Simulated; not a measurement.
# Zn(0001) / 5.25 Å vacuum / Zn(0001): current against voltage, part 2 of 2

Wanted: I(V), the biased transmission and the potential profile of Zn(0001) / 5.25 Å vacuum / Zn(0001).

unnamed code; plane-wave DFT, PBE, PAW files; density and current solved under bias between two reservoirs (Landauer), atoms on ideal sites; PAW set soft_1.

So far. Step 2 (The bias sweep): The biased cycles converged, and the potential of a lead differs from one period to the next by at most 59 meV, more than the few hundredths of an eV wanted.

## Step 4: The same junction, with changed settings

The run is repeated with changed settings as a check of sensitivity.

This step: plane-wave DFT, PBE, PAW files; density and current solved under bias between two reservoirs (Landauer), atoms on ideal sites; changed: output.current_voltage.kmesh = [14, 14], output.current_voltage.fermi_cutoff = 8; PAW set soft_1.

input.yaml

```yaml
crystal:
  lattice:
    - [2.6648, 0.0, 0.0]
    - [-1.3324, 2.307784496, 0.0]
    - [0.0, 0.0, 63.7703]
  atoms:
    - { symbol: Zn, position: [0.3333333333, 0.6666666667, 0.1097689677] }
    - { symbol: Zn, position: [0.6666666667, 0.3333333333, 0.1485542643] }
    - { symbol: Zn, position: [0.3333333333, 0.6666666667, 0.1873395609] }
    - { symbol: Zn, position: [0.6666666667, 0.3333333333, 0.2261248575] }
    - { symbol: Zn, position: [0.3333333333, 0.6666666667, 0.2649101541] }
    - { symbol: Zn, position: [0.6666666667, 0.3333333333, 0.3036954507] }
    - { symbol: Zn, position: [0.3333333333, 0.6666666667, 0.3424807473] }
    - { symbol: Zn, position: [0.6666666667, 0.3333333333, 0.3812660439] }
    - { symbol: Zn, position: [0.3333333333, 0.6666666667, 0.4200513405] }
    - { symbol: Zn, position: [0.6666666667, 0.3333333333, 0.4588366371] }
    - { symbol: Zn, position: [0.6666666667, 0.3333333333, 0.5411633629] }
    - { symbol: Zn, position: [0.3333333333, 0.6666666667, 0.5799486595] }
    - { symbol: Zn, position: [0.6666666667, 0.3333333333, 0.6187339561] }
    - { symbol: Zn, position: [0.3333333333, 0.6666666667, 0.6575192527] }
    - { symbol: Zn, position: [0.6666666667, 0.3333333333, 0.6963045493] }
    - { symbol: Zn, position: [0.3333333333, 0.6666666667, 0.7350898459] }
    - { symbol: Zn, position: [0.6666666667, 0.3333333333, 0.7738751425] }
    - { symbol: Zn, position: [0.3333333333, 0.6666666667, 0.8126604391] }
    - { symbol: Zn, position: [0.6666666667, 0.3333333333, 0.8514457357] }
    - { symbol: Zn, position: [0.3333333333, 0.6666666667, 0.8902310323] }
kpoints:
  mp_grid: { grid: [8, 8, 1] }
hamiltonian:
  xc: pbe
  pseudopotentials: { kind: paw, paw: { folder: soft_1 } }
scf:
  occupations: { method: fermi_dirac, width: 0.1 }
  max_iter: 80
output:
  current_voltage:
    leads: [[4, 6], [14, 16]]
    bias: [0.3, 0.6, 1.0, 1.5, 2.0]
    kmesh: [14, 14]
    de: 0.036
    electrode_ends: [9, 10]
    fermi_cutoff: 8
  write_potential: true
  write_density: true
  volumetric_format: npy
```

Launch:

```
dft run input.yaml --threads 4 --pin off --max-ram 15360MiB --backend cpu --events-out ev --progress --plain --runs-dir out
```

Numbers of over 12 decimals in the logs are rounded to 6 here.

The log of the run:

```text
[...]
Crystal: 20 atoms, lattice volume = 392.174 Å³
Basis set: ecut = 420 eV, 7803 PW (Γ)
Bands: 144, of which v1, the nominal top of the filled ones, is band 120 counted from 1 (119 counted from 0)
Symmetry: 12 space group operations
[...]
k-points: 10 of 64 (time reversal used)
[...]
SCF iter   1: F=—  HF=-66381.905837 eV  |F-HF|=—  |Δ(HF+E_count)|=         —  Δρ=4.79e-2  dr2=7.80e0  ethr=3.10e-3  ⟨swp⟩=10.0  Hψ=7613  notcnv=0  defer=50
[...]
SCF iter  10: F=-66379.882735 eV  HF=-66379.882735 eV  |F-HF|=1.50e-8  |Δ(HF+E_count)|=   8.36e-8  Δρ=2.00e-6  dr2=3.06e-8  ethr=4.17e-11  ⟨swp⟩=3.5  Hψ=3857  notcnv=0
SCF 1 converged in 10 iterations: F = -66379.882735 eV  dr2 = 3.06e-8
[...]
bias +0 V, iteration  1: dr2 6.73e-2 eV, mean Fermi level 7.5225 eV
bias +0 V, iteration  2: dr2 1.07e-3 eV, mean Fermi level 7.5168 eV
bias +0 V, iteration  3: dr2 5.81e-4 eV, mean Fermi level 7.5187 eV
bias +0 V, iteration  4: dr2 8.05e-5 eV, mean Fermi level 7.5184 eV
bias +0 V, iteration  5: dr2 5.32e-6 eV, mean Fermi level 7.5181 eV
bias +0 V, iteration  6: dr2 3.33e-7 eV, mean Fermi level 7.5180 eV
bias +0 V, iteration  7: dr2 5.71e-8 eV, mean Fermi level 7.5180 eV
bias +0.3 V, iteration  1: dr2 2.19e1 eV, mean Fermi level 7.5369 eV
bias +0.3 V, iteration  2: dr2 4.00e0 eV, mean Fermi level 7.5194 eV
bias +0.3 V, iteration  3: dr2 1.86e-2 eV, mean Fermi level 7.5185 eV
bias +0.3 V, iteration  4: dr2 1.09e-4 eV, mean Fermi level 7.5181 eV
bias +0.3 V, iteration  5: dr2 1.12e-5 eV, mean Fermi level 7.5179 eV
bias +0.3 V, iteration  6: dr2 1.36e-6 eV, mean Fermi level 7.5180 eV
bias +0.3 V, iteration  7: dr2 6.28e-7 eV, mean Fermi level 7.5180 eV
bias +0.3 V, iteration  8: dr2 2.07e-8 eV, mean Fermi level 7.5180 eV
bias +0.6 V, iteration  1: dr2 9.15e-5 eV, mean Fermi level 7.5182 eV
bias +0.6 V, iteration  2: dr2 1.18e-5 eV, mean Fermi level 7.5185 eV
bias +0.6 V, iteration  3: dr2 2.51e-7 eV, mean Fermi level 7.5187 eV
bias +0.6 V, iteration  4: dr2 1.52e-7 eV, mean Fermi level 7.5187 eV
bias +0.6 V, iteration  5: dr2 8.44e-9 eV, mean Fermi level 7.5187 eV
bias +1 V, iteration  1: dr2 1.52e-4 eV, mean Fermi level 7.5197 eV
bias +1 V, iteration  2: dr2 4.50e-5 eV, mean Fermi level 7.5198 eV
bias +1 V, iteration  3: dr2 5.46e-6 eV, mean Fermi level 7.5197 eV
bias +1 V, iteration  4: dr2 2.36e-7 eV, mean Fermi level 7.5198 eV
bias +1 V, iteration  5: dr2 7.85e-8 eV, mean Fermi level 7.5197 eV
bias +1.5 V, iteration  1: dr2 1.93e-4 eV, mean Fermi level 7.5210 eV
bias +1.5 V, iteration  2: dr2 1.94e-5 eV, mean Fermi level 7.5203 eV
bias +1.5 V, iteration  3: dr2 8.57e-7 eV, mean Fermi level 7.5201 eV
bias +1.5 V, iteration  4: dr2 2.31e-7 eV, mean Fermi level 7.5200 eV
bias +1.5 V, iteration  5: dr2 4.11e-8 eV, mean Fermi level 7.5200 eV
bias +2 V, iteration  1: dr2 4.88e-4 eV, mean Fermi level 7.5204 eV
bias +2 V, iteration  2: dr2 6.51e-5 eV, mean Fermi level 7.5198 eV
bias +2 V, iteration  3: dr2 9.09e-7 eV, mean Fermi level 7.5195 eV
bias +2 V, iteration  4: dr2 1.22e-7 eV, mean Fermi level 7.5194 eV
bias +2 V, iteration  5: dr2 7.46e-8 eV, mean Fermi level 7.5194 eV
transmission: 102 of 960 steps passed
transmission: 198 of 960 steps passed
[...]
transmission: 960 of 960 steps passed
[...]
SCF converged after 10 iterations
Free energy (F): -66379.882735 eV
[...]
Internal energy: -66379.673709 eV  (E = F + TS)
E sigma→0 (E₀):  -66379.778222 eV
Entropy (-TS):   -0.209026 eV (-10.451 meV/atom)
Fermi energy:    7.524580 eV
[...]
--- Band table (eV; the first three rows and the last of 10) ---
  k-point 0: bands = [... 116 lower, 2.5987, 2.6259, 3.7295, 3.7871, 4.5371, 4.6106, 5.9778, 6.0637, ... 20 higher]
  k-point 1: bands = [... 116 lower, 3.0517, 3.0788, 4.1131, 4.1579, 5.1602, 5.2251, 6.4415, 6.5345, ... 20 higher]
  k-point 2: bands = [... 116 lower, 4.2560, 4.2806, 5.2192, 5.2465, 6.8136, 6.8681, 7.8452, 7.9495, ... 20 higher]
  k-point 9: bands = [... 116 lower, 7.7884, 7.7942, 7.7943, 7.8029, 8.9273, 8.9341, 8.9510, 8.9584, ... 20 higher]
--- Current–voltage curve ---
[...]
electrodes : end at 29.26 and 34.51 Å
  density    : 178 bands, filled at a thermal energy of 1.000e-1 eV; current at 300 K
[...]
At 0 V the conductance is 1.8291e-6 S, 2.9743e13 S/m².
```

It took 6.8 min on 4 threads of Arm Neoverse V1, shared host; peak memory 1.8 GiB; 25 min of CPU time.

Residual by cycle:

cycle, log10 residual and a bar from the least value:
```
        1        0.9 #############################
        2        1.2 ##############################
        3       -0.3 #########################
        4       -1.8 ####################
        5       -2.3 ##################
        6       -4.0 ############
        7       -4.9 #########
        8       -6.1 #####
        9       -6.6 ###
       10       -7.5
```

The run finished with changed settings (output.current_voltage.kmesh = [14, 14] and output.current_voltage.fermi_cutoff = 8); it serves as a test.

The two runs compared:

```
                                      quantity  this run  sound run  difference
                     conductance at 0 V (S/m²)  2.974e13   3.079e13     -1.0e12
              conductance at 0 V per cell (G₀)  0.023608   0.024437     -8.3e-4
                          current at 0.3 V (A)  5.431e-7   5.515e-7     -8.4e-9
                          current at 0.6 V (A)  1.048e-6   1.053e-6     -5.0e-9
                            current at 1 V (A)  1.694e-6   1.690e-6      4.4e-9
                          current at 1.5 V (A)  2.481e-6   2.479e-6      1.8e-9
                            current at 2 V (A)  3.416e-6   3.396e-6      2.0e-8
I/V at the lowest positive bias, per cell (G₀)  0.023366   0.023728     -3.6e-4
```

## Step 5: Summary of results

```
conductance at 0 V       : 3.1e13 S/m²
current density at 0.3 V : 8.97e12 A/m²
current density at 0.6 V : 1.71e13 A/m²
current density at 1 V   : 2.75e13 A/m²
current density at 1.5 V : 4.03e13 A/m²
current density at 2 V   : 5.52e13 A/m²
voltage drop at 2 V      : 1.97 V
```

What this shows: The junction passes 5.5e13 A/m² at 2 V and has a conductance of 3.1e13 S/m² at 0 V. With 0.024 G0 per surface cell the junction is in the tunnelling regime. 98.6 % of the bias falls between the cuts in the two leads at 2 V, the rest at the reservoirs. I/V changes by a factor of 0.92 from 0.3 to 2 V: the curve is close to ohmic. It stays within a tenth of its first value up to 1 V. At such a bias the atoms are still frozen at their places and the functional is that of the ground state; both are approximations. The leads' potential fails to repeat by up to 59 meV, more than the few hundredths of an eV wanted. On every other k-point the current differs by up to 4.3 % (at 1 V), a sign, though no proof, that the mesh serves.

[Logs are printed without paths, hosts, clocks, repeated set-up lines and the standing remarks that a program may print on its own settings, such as how far it seeks lower states.]

[Hosts, paths, dates, database ids (printed as entryN), source tags and the programs' standing remarks are cut or masked in the printed files.]
